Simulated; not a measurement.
# The 1T-MnI2 monolayer under a gate, part 3 of 4

Wanted: Fermi level and gate voltage of the 1T-MnI2 monolayer as it is charged.

Plane-wave DFT, PBE-D3(BJ), built-in PAW.

So far. Step 7 (Gated layer, added electrons 7×10¹³ per cm²): Against the uncharged case this takes +5.55 V.

## 8. Gated layer, added electrons 11×10¹³ per cm²

File input.yaml:

```yaml
crystal:
  lattice:
    - [4.0773735072, 0.0, 0.0]
    - [-2.0386867536, 3.531109038, 0.0]
    - [0.0, 0.0, 36.6317789537]
  atoms:
    - { symbol: I, position: [0.6666666667, 0.3333333333, 0.4545233804], spin: 0.11 }
    - { symbol: Mn, position: [0.0, 0.0, 0.5], spin: 4.44 }
    - { symbol: I, position: [0.3333333333, 0.6666666667, 0.5454766196], spin: 0.11 }
  periodic: [true, true, false]
  symmetry: { detect: true }
magnetization:
  spin_polarized: true
total_charge: -0.158374
kpoints:
  mp_grid: { grid: [42, 42, 1] }
  band_path:
    path: [[0, 0, 0], [0.5, 0, 0], [0.33333333, 0.33333333, 0], [0, 0, 0]]
    npoints: 16
hamiltonian:
  xc: pbe
  dispersion: d3bj
scf:
  occupations: { method: fermi_dirac, width: 0.02585 }
  convergence: { dr2_threshold: 1.0e-10 }
output:
  forces: true
  eigenvalues: true
  write_potential: true
  write_density: true
  volumetric_format: npy
external_charges:
  - { charge: 0, barrier: 10, axis: 3, height: 23.482, sigma: 0.25 }
  - { charge: 0.158374, axis: 3, height: 24.982, sigma: 0.5 }
```

The run is started by

```bash
$ dft run input.yaml --threads 4 --pin off --max-ram 12288MiB --backend cpu --events-out ev --progress --plain --runs-dir out
```

Numbers of over 12 decimals in the logs are rounded to 6 here.

The program printed:

```text
[...]
Crystal: 3 atoms, lattice volume = 527.412 Å³
Basis set: ecut = 420 eV, 10299 PW (Γ), exchange–correlation on 60×60×500 points (8 copies of the dense FFT grid, shifted against one another)
Bands: 33, of which v1, the nominal top of the filled ones, is band 25 counted from 1 (24 counted from 0)
Symmetry: 6 space group operations
k-points: 169 of 1764 (time reversal used)
[...]
k-point 0 ↑: bands = [... 21 lower, -3.6944, -3.4852, -2.6178, -2.6178, -1.4720, -1.4720, 1.1023, 2.4849, ... 4 higher]
  k-point 1 ↑: bands = [... 21 lower, -3.6932, -3.4844, -2.6367, -2.6206, -1.4951, -1.4757, 1.1224, 2.5159, ... 4 higher]
  k-point 2 ↑: bands = [... 21 lower, -3.6927, -3.4799, -2.6894, -2.6292, -1.5614, -1.4861, 1.1801, 2.6032, ... 4 higher]
  k-point 168 ↓: bands = [... 21 lower, -3.6357, 0.1779, 0.3242, 0.3334, 0.8201, 0.8747, 2.7657, 3.9078, ... 4 higher]
[key lines of the parts left out:]
SCF converged after 14 iterations
Magnetization: 4.8416 μB (27.0000 up, 22.1584 down)
Free energy (F): -18926.824654 eV
Fermi energy:    -0.313473 eV
```

The job ended after 5.2 min (4 threads of Arm Neoverse V1, shared host; peak memory 3.8 GiB; 20 min of CPU time).

Against the uncharged case this takes +8.32 V.

## 9. Gated layer, added electrons -2×10¹³ per cm²

input.yaml: that of step 8 with these lines changed.

```diff
@@ -13,3 +13,3 @@
   spin_polarized: true
-total_charge: -0.158374
+total_charge: 0.028795
 kpoints:
@@ -28,2 +28,3 @@
   eigenvalues: true
+  dos: { projected: true, e_range: [-3, 3], de: 0.01 }
   write_potential: true
@@ -31,4 +32,5 @@
   volumetric_format: npy
+  elf: true
 external_charges:
   - { charge: 0, barrier: 10, axis: 3, height: 23.482, sigma: 0.25 }
-  - { charge: 0.158374, axis: 3, height: 24.982, sigma: 0.5 }
+  - { charge: -0.028795, axis: 3, height: 24.982, sigma: 0.5 }
```

The program printed:

```text
[...]
Crystal: 3 atoms, lattice volume = 527.412 Å³
Basis set: ecut = 420 eV, 10299 PW (Γ), exchange–correlation on 60×60×500 points (8 copies of the dense FFT grid, shifted against one another)
Bands: 33, of which v1, the nominal top of the filled ones, is band 24 counted from 1 (23 counted from 0)
Symmetry: 6 space group operations
k-points: 169 of 1764 (time reversal used)
[...]
k-point 0 ↑: bands = [... 20 lower, -8.6564, -8.3432, -7.7999, -6.9882, -6.9882, -5.9904, -5.9904, -2.7409, ... 5 higher]
  k-point 1 ↑: bands = [... 20 lower, -8.6585, -8.3479, -7.7936, -7.0095, -6.9925, -6.0137, -5.9938, -2.7176, ... 5 higher]
  k-point 2 ↑: bands = [... 20 lower, -8.6646, -8.3621, -7.7756, -7.0703, -7.0055, -6.0807, -6.0036, -2.6508, ... 5 higher]
  k-point 168 ↓: bands = [... 20 lower, -8.1478, -8.0937, -4.4475, -4.2777, -4.2748, -3.8058, -3.7977, -1.4508, ... 5 higher]
[key lines of the parts left out:]
SCF converged after 14 iterations
Magnetization: 4.9712 μB (26.9712 up, 22.0000 down)
Free energy (F): -18926.559837 eV
Fermi energy:    -6.025954 eV
```

The job ended after 6.3 min (4 threads; peak memory 3.8 GiB; 25 min of CPU time).

Against the uncharged case this takes -1.96 V.

## 10. Gated layer, added electrons -6×10¹³ per cm²

input.yaml: that of step 9 with these lines changed.

```diff
@@ -13,3 +13,3 @@
   spin_polarized: true
-total_charge: 0.028795
+total_charge: 0.086386
 kpoints:
@@ -35,2 +35,2 @@
   - { charge: 0, barrier: 10, axis: 3, height: 23.482, sigma: 0.25 }
-  - { charge: -0.028795, axis: 3, height: 24.982, sigma: 0.5 }
+  - { charge: -0.086386, axis: 3, height: 24.982, sigma: 0.5 }
```

The program printed:

```text
[...]
Crystal: 3 atoms, lattice volume = 527.412 Å³
Basis set: ecut = 420 eV, 10299 PW (Γ), exchange–correlation on 60×60×500 points (8 copies of the dense FFT grid, shifted against one another)
Bands: 33, of which v1, the nominal top of the filled ones, is band 24 counted from 1 (23 counted from 0)
Symmetry: 6 space group operations
k-points: 169 of 1764 (time reversal used)
[...]
k-point 0 ↑: bands = [... 20 lower, -10.1072, -9.7858, -9.1550, -8.4030, -8.4030, -7.4042, -7.4042, -4.1102, ... 5 higher]
  k-point 1 ↑: bands = [... 20 lower, -10.1092, -9.7905, -9.1492, -8.4242, -8.4075, -7.4274, -7.4075, -4.0873, ... 5 higher]
  k-point 2 ↑: bands = [... 20 lower, -10.1151, -9.8044, -9.1326, -8.4844, -8.4208, -7.4941, -7.4172, -4.0214, ... 5 higher]
  k-point 168 ↓: bands = [... 20 lower, -9.5922, -9.4357, -5.9030, -5.7388, -5.7301, -5.2716, -5.2489, -2.8450, ... 5 higher]
[key lines of the parts left out:]
SCF converged after 14 iterations
Magnetization: 4.9136 μB (26.9136 up, 22.0000 down)
Free energy (F): -18926.098911 eV
Fermi energy:    -7.517213 eV
```

The job ended after 6.6 min (4 threads; peak memory 3.8 GiB; 26 min of CPU time).

The density of states has structure finer than the step of the table below, so its rows give means over 0.1 eV, whole bins alone (the curve runs from -3 to 1.99 eV). Peaks (eV: height): total -2.47: 12.3, -2.35: 12.0, -2.20: 9.28, -1.90: 8.91, -1.35: 7.30, 1.77: 17.8, 1.86: 15.3; up -2.70: 4.66, -2.47: 10.5, -2.35: 10.1, -2.20: 6.85, -0.56: 3.93, -0.31: 6.82, -0.13: 3.91; down -2.58: 3.91, -2.11: 4.68, -1.90: 6.32, -1.35: 6.26, 1.39: 4.61, 1.77: 17.8, 1.86: 15.3.

Density of states against energy, zero at the Fermi level; means over each step; values in states/eV a cell:

| energy (eV) | total | up | down |
| --- | --- | --- | --- |
| -2.9 | 2.23 | 1.58 | 0.647 |
| -2.8 | 2.99 | 2.20 | 0.798 |
| -2.7 | 4.89 | 3.60 | 1.29 |
| -2.6 | 5.42 | 2.98 | 2.45 |
| -2.5 | 7.77 | 5.66 | 2.11 |
| -2.4 | 7.91 | 6.16 | 1.75 |
| -2.3 | 5.01 | 2.16 | 2.85 |
| -2.2 | 5.93 | 3.34 | 2.59 |
| -2.1 | 5.82 | 2.46 | 3.36 |
| -2.0 | 6.43 | 3.13 | 3.30 |
| -1.9 | 7.17 | 2.62 | 4.55 |
| -1.8 | 6.10 | 2.26 | 3.84 |
| -1.7 | 4.15 | 1.95 | 2.20 |
| -1.6 | 4.04 | 2.14 | 1.90 |
| -1.5 | 4.02 | 2.14 | 1.88 |
| -1.4 | 3.73 | 1.13 | 2.60 |
| -1.3 | 1.97 | 0.795 | 1.17 |
| -1.2 | 1.04 | 0.557 | 0.479 |
| -1.1 | 0.907 | 0.477 | 0.430 |
| -1.0 | 0.868 | 0.478 | 0.390 |
| -0.9 | 0.675 | 0.321 | 0.354 |
| -0.8 | 0.347 | 0.0662 | 0.280 |
| -0.7 | 1.88 | 1.88 | 0.00448 |
| -0.6 | 3.05 | 3.05 | 0 |
| -0.5 | 2.57 | 2.57 | 0 |
| -0.4 | 2.48 | 2.48 | 0 |
| -0.3 | 4.35 | 4.35 | 0 |
| -0.2 | 2.05 | 2.05 | 0 |
| -0.1 | 2.10 | 2.10 | 0 |
| 0.0 | 0.853 | 0.853 | 0 |
| 0.1 | 0.441 | 0.441 | 0 |
| 0.2 | 0 | 0 | 0 |
| 0.3 | 0 | 0 | 0 |
| 0.4 | 0 | 0 | 0 |
| 0.5 | 0 | 0 | 0 |
| 0.6 | 0 | 0 | 0 |
| 0.7 | 0 | 0 | 0 |
| 0.8 | 0 | 0 | 0 |
| 0.9 | 0 | 0 | 0 |
| 1.0 | 0 | 0 | 0 |
| 1.1 | 0.983 | 0 | 0.983 |
| 1.2 | 1.57 | 0 | 1.57 |
| 1.3 | 2.03 | 0 | 2.03 |
| 1.4 | 3.44 | 0 | 3.44 |
| 1.5 | 2.47 | 0 | 2.47 |
| 1.6 | 2.67 | 0 | 2.67 |
| 1.7 | 4.33 | 0 | 4.33 |
| 1.8 | 10.00 | 0 | 10.00 |
| 1.9 | 2.16 | 0 | 2.16 |

Against the uncharged case this takes -4.91 V.

## 11. The series together

This step: plane-wave DFT, PBE-D3(BJ), built-in PAW; charging by gates.

The potential behind each gate is read from every run and counted from the uncharged case.

Voltage on the gate against the layer's Fermi level, from the uncharged case. Gate voltage against added electrons:

| added electrons (10¹³ per cm²) | gate voltage (V) |
| --- | --- |
| -6.00 | -4.91 |
| -2.00 | -1.96 |
| 0.00 | 0 |
| 1.00 | 1.22 |
| 2.00 | 1.96 |
| 4.00 | 3.42 |
| 7.00 | 5.55 |
| 11.00 | 8.32 |

Charge step over voltage step between neighbouring densities. Table of total capacitance by added electrons:

| added electrons (10¹³ per cm²) | total capacitance (µF/cm²) |
| --- | --- |
| -4.00 | 2.17 |
| -1.00 | 1.64 |
| 0.50 | 1.31 |
| 1.50 | 2.16 |
| 3.00 | 2.20 |
| 5.50 | 2.25 |
| 9.00 | 2.32 |

Work function of the face away from the gate. Work function of the far face against added electrons:

| added electrons (1e13 /cm²) | work function of the far face (eV) |
| --- | --- |
| -6.00 | 5.35 |
| -2.00 | 5.32 |
| 0.00 | 4.81 |
| 1.00 | 4.31 |
| 2.00 | 4.29 |
| 4.00 | 4.26 |
| 7.00 | 4.22 |
| 11.00 | 4.17 |

Table of total moment by added electrons:

| added electrons (1e13 /cm²) | total moment (μB) |
| --- | --- |
| -6.00 | 4.91 |
| -2.00 | 4.97 |
| 0.00 | 5 |
| 1.00 | 4.99 |
| 2.00 | 4.97 |
| 4.00 | 4.94 |
| 7.00 | 4.90 |
| 11.00 | 4.84 |

By hand: 10¹³ electrons per cm² are 0.001 e/Å², which by Gauss's law end a field of 0.181 V/Å. At 11×10¹³ electrons per cm² the field towards a gate is 1.990 V/Å, which over the 5 Å from the outer atoms would drop 9.95 V; the run needs 8.32 V.

## 12. Relaxing the charged layer, added electrons -6×10¹³ per cm²

This step: plane-wave DFT, PBE-D3(BJ), built-in PAW.

The charged layer is pulled towards the gate and its bonds change, so the atoms are relaxed with one height held.

input.yaml, the sections that differ from step 10:

```yaml
kpoints:
  mp_grid: { grid: [18, 18, 1] }
scf:
  occupations: { method: fermi_dirac, width: 0.05 }
  convergence: { dr2_threshold: 1.0e-09 }
relax:
  f_tol: 0.003
  max_steps: 50
  constraints: [{ site: 1, fix: z }]
output:
  write_potential: true
  write_density: true
  volumetric_format: npy
# crystal, magnetization, total_charge, hamiltonian, external_charges: as in step 10
```

The program printed:

```text
[...]
Crystal: 3 atoms, lattice volume = 527.412 Å³
Basis set: ecut = 420 eV, 10299 PW (Γ), exchange–correlation on 60×60×500 points (8 copies of the dense FFT grid, shifted against one another)
Bands: 33, of which v1, the nominal top of the filled ones, is band 24 counted from 1 (23 counted from 0)
Symmetry: 6 space group operations
k-points: 37 of 324 (time reversal used)
[...]
Starting moments: Σ|m| = 4.66 μB on 3 of 3 sites
[...]
SCF iter  11: F=-18926.101738 eV  HF=-18926.101738 eV  |F-HF|=1.08e-8  |Δ(HF+E_count)|=   2.54e-8  Δρ=1.86e-7 (↑1.62e-7 ↓1.86e-7)  dr2=5.43e-10  dr2_m=7.66e-11  M=4.914 μB ∫|m|=4.915 μB  ethr=2.04e-12  ⟨swp⟩=10.0  Hψ=18394  notcnv=0
SCF 1 converged in 11 iterations: F = -18926.101738 eV  dr2 = 5.43e-10
  Residual-converged pass: ⟨swp⟩=1.0  Hψ=2744  notcnv=0  max |occ|·‖R‖ = 7.0e-9 eV (tolerance 1.0e-8 eV)  dr2=5.43e-10  dr2_m=7.66e-11  dr2_onsite=5.51e-11  max |Δocc| = 1.3e-12
[...]
relax step   1: F+E_penalty+E_count = -18926.10173820 eV  Δ(F+E_penalty+E_count) = +0.000e0 eV  max|allowed force component| = 8.124e-2 eV/Å  Δτ_max = 0.0000 Å  (11 SCF iters, accepted)
[...]
SCF iter   8: F=-18926.102787 eV  HF=-18926.102787 eV  |F-HF|=2.74e-9  |Δ(HF+E_count)|=   3.13e-9  Δρ=1.60e-7 (↑1.60e-7 ↓1.42e-7)  dr2=6.35e-11  dr2_m=8.50e-11  M=4.914 μB ∫|m|=4.915 μB  ethr=2.04e-12  ⟨swp⟩=9.5  Hψ=18063  notcnv=0
SCF 2 converged in 8 iterations: F = -18926.102787 eV  dr2 = 6.35e-11
relax step   2: F+E_penalty+E_count = -18926.10278679 eV  Δ(F+E_penalty+E_count) = -1.049e-3 eV  max|allowed force component| = 2.231e-2 eV/Å  Δτ_max = 0.0271 Å  (8 SCF iters, accepted)
SCF iter   1: F=—  HF=-18926.102885 eV  |F-HF|=—  |Δ(HF+E_count)|=         —  Δρ=5.74e-5 (↑4.21e-5 ↓5.74e-5)  dr2=3.50e-5  dr2_m=4.43e-6  M=4.914 μB ∫|m|=4.915 μB  β_m=0.65  ethr=2.63e-6  ⟨swp⟩=3.0  Hψ=4780  notcnv=0  defer=264
[...]
SCF iter   7: F=-18926.102868 eV  HF=-18926.102868 eV  |F-HF|=1.85e-8  |Δ(HF+E_count)|=   7.15e-8  Δρ=1.90e-7 (↑1.90e-7 ↓1.66e-7)  dr2=2.89e-10  dr2_m=1.01e-10  M=4.914 μB ∫|m|=4.915 μB  ethr=2.04e-12  ⟨swp⟩=10.4  Hψ=19566  notcnv=0
SCF 3 converged in 7 iterations: F = -18926.102868 eV  dr2 = 2.89e-10
[...]
relax step   3: F+E_penalty+E_count = -18926.10286830 eV  Δ(F+E_penalty+E_count) = -8.151e-5 eV  max|allowed force component| = 4.993e-3 eV/Å  Δτ_max = 0.0049 Å  (7 SCF iters, accepted)
[...]
relax step   4: F+E_penalty+E_count = -18926.10236826 eV  Δ(F+E_penalty+E_count) = +5.000e-4 eV  max|allowed force component| = 5.062e-2 eV/Å  Δτ_max = 0.0162 Å  (8 SCF iters, rejected (line search))
SCF iter   1: F=—  HF=-18926.103059 eV  |F-HF|=—  |Δ(HF+E_count)|=         —  Δρ=1.59e-4 (↑1.00e-4 ↓1.59e-4)  dr2=1.21e-3  dr2_m=1.91e-5  M=4.914 μB ∫|m|=4.915 μB  β_m=0.65  ethr=2.41e-5  ⟨swp⟩=3.7  Hψ=5100  notcnv=0  defer=264
[...]
SCF iter   8: F=-18926.102871 eV  HF=-18926.102871 eV  |F-HF|=2.96e-9  |Δ(HF+E_count)|=   3.17e-9  Δρ=8.87e-8 (↑8.87e-8 ↓5.86e-8)  dr2=4.69e-11  dr2_m=1.69e-11  M=4.914 μB ∫|m|=4.915 μB  ethr=1.12e-12  ⟨swp⟩=9.8  Hψ=18174  notcnv=0
SCF 5 converged in 8 iterations: F = -18926.102871 eV  dr2 = 4.69e-11
relax step   5: F+E_penalty+E_count = -18926.10287139 eV  Δ(F+E_penalty+E_count) = -3.092e-6 eV  max|allowed force component| = 4.289e-5 eV/Å  Δτ_max = 0.0011 Å  (8 SCF iters, accepted)
[...]
the band table was solved once a step of the walk had ended and its energy, with any forces and stress, was formed, with the checks that follow a solve (23228 applications of the Hamiltonian). They found nothing against the state; the energy, forces and stress were not computed again (output.eigenvalues in the input reference)
solved again in the potential of the output density, not every published eigenvalue holds within its bar: in spin ↑, 15 eigenvalues moved, the lowest at band 30; the one that moved furthest (k=0, band 30), published at -1.770 eV, moved by -0.0028 eV, against a bar of 0.0014 eV; in spin ↓, 28 eigenvalues moved, the lowest at band 30; the one that moved furthest (k=0, band 30), published at -1.728 eV, moved by -0.0030  [...]
[...]
SCF converged after 8 iterations
Magnetization: 4.9136 μB (26.9136 up, 22.0000 down)
Absolute magnetization: 4.9146 μB (∫|ρ↑−ρ↓|, with the PAW one-centre terms)
[...]
Per-site moments (μB) at R_I (Å): [(0.091184, 1.192856), (4.394775, 1.184172), (0.092807, 1.184172)]
Free energy (F): -18926.102871 eV
[...]
Internal energy: -18926.095103 eV  (E = F + TS)
E sigma→0 (E₀):  -18926.098987 eV
Entropy (-TS):   -0.007768 eV (-2.589 meV/atom)
Fermi energy:    -7.505939 eV
[...]
--- Forces (eV/Å), atoms and charges each counted from 1 ---
  atom   1  I     -0.00000000    -0.00000000     0.00004289
  atom   2  Mn     0.00000000    -0.00000000     0.04103057
  atom   3  I      0.00000000     0.00000000     0.00000068
  external charge   1     0.00000000     0.00000000     0.00581584
  external charge   2     0.00000000     0.00000000    -0.04689623
  max |Σ_I F_I| component, the external charges' with the atoms': 6.25e-6 eV/Å
--- Band table (eV; the first three rows and the last of 74) ---
  k-point 0 ↑: bands = [... 20 lower, -10.1184, -9.7972, -9.1589, -8.4181, -8.4181, -7.4140, -7.4140, -4.1044, ... 5 higher]
  k-point 1 ↑: bands = [... 20 lower, -10.1292, -9.8220, -9.1299, -8.5263, -8.4423, -7.5346, -7.4315, -3.9854, ... 5 higher]
  k-point 2 ↑: bands = [... 20 lower, -10.1579, -9.8920, -9.0651, -8.7740, -8.5160, -7.8241, -7.4753, -3.7049, ... 5 higher]
  k-point 36 ↓: bands = [... 20 lower, -9.5924, -9.4614, -5.9195, -5.7572, -5.7362, -5.2897, -5.2491, -2.8422, ... 5 higher]
--- Relaxed structure (5 steps of the walk, 4 accepted, 0 SCFs on fresh bases) ---
  F+E_penalty+E_count = -18926.10287139 eV   max|allowed force component| = 4.289e-5 eV/Å
  cell:  # Å, volume = 527.4115 Å³
    - [4.077374, 0.0, 0.0]
    - [-2.038687, 3.531109, 0.0]
    - [0.0, 0.0, 36.6317789537]
  atoms:
    - { symbol: I, position: [0.666667, 0.333333, 0.454152] }
    - { symbol: Mn, position: [2.209414984874198e-19, 0, 0.5] }
    - { symbol: I, position: [0.333333, 0.666667, 0.544851] }
```

Wall time 3.1 min (4 threads); peak memory 1.5 GiB.

Step by step:

| step | energy less that of the first step (eV) | largest force component (eV/Å) |
| --- | --- | --- |
| 1 | 0.0000 | 0.0812 |
| 2 | -0.0010 | 0.0223 |
| 3 | -0.0011 | 0.0050 |
| 4 | -0.0006 | 0.0506 |
| 5 | -0.0011 | 0.0000 |

Relaxation step 4 was tried and not accepted.

The run keeps the 6 symmetry operations that it works with, so distortions that break them were not tested.

The atoms that moved most (Å):

| atom | dx | dy | dz | length |
| --- | --- | --- | --- | --- |
| I3 | 0.000 | 0.000 | -0.023 | 0.023 |
| I1 | 0.000 | 0.000 | -0.014 | 0.014 |

The relaxed structure:

```cif
data_structure
_symmetry_space_group_name_H-M 'P 1'
_symmetry_Int_Tables_number 1
_cell_length_a 4.0774
_cell_length_b 4.0774
_cell_length_c 36.6318
_cell_angle_alpha 90.000
_cell_angle_beta 90.000
_cell_angle_gamma 120.000
_cell_volume 527.41
loop_
_atom_site_label
_atom_site_type_symbol
_atom_site_fract_x
_atom_site_fract_y
_atom_site_fract_z
_atom_site_occupancy
I1 I 0.66667 0.33333 0.45415 1
Mn2 Mn 0.00000 0.00000 0.50000 1
I3 I 0.33333 0.66667 0.54485 1
```

Numbers from this step:

| Item | Value |
| --- | --- |
| energy at zero smearing | -18926.0990 eV |
| site moments | 0.09118, 4.395, 0.09281 μB |
| potential beyond the upper barrier and gate, less the barrier, from the Fermi level | 9.653 eV |

The relaxation took 5 steps and lowered the energy by 0.0011 eV; the largest force on the free atoms ends at 4.3e-5 eV/Å.

(Continued in part 4 of 4.)

[Logs are printed without paths, hosts, clocks, repeated set-up lines and the standing remarks that a program may print on its own settings, such as how far it seeks lower states.]

[Hosts, paths, dates, database ids (printed as entryN), source tags and the programs' standing remarks are cut or masked in the printed files.]

[Maps of the electrostatic potential energy from the program leave out the sawtooth potential of an applied field or a dipole correction, so their vacuum need not be flat; planar profiles and work functions include it.]

[The density of states shown here was stored with 400 of the rows of the run's finer table, so its peaks can read low, often by over a quarter, or be missed, and its means over a window can be off by a tenth or more.]
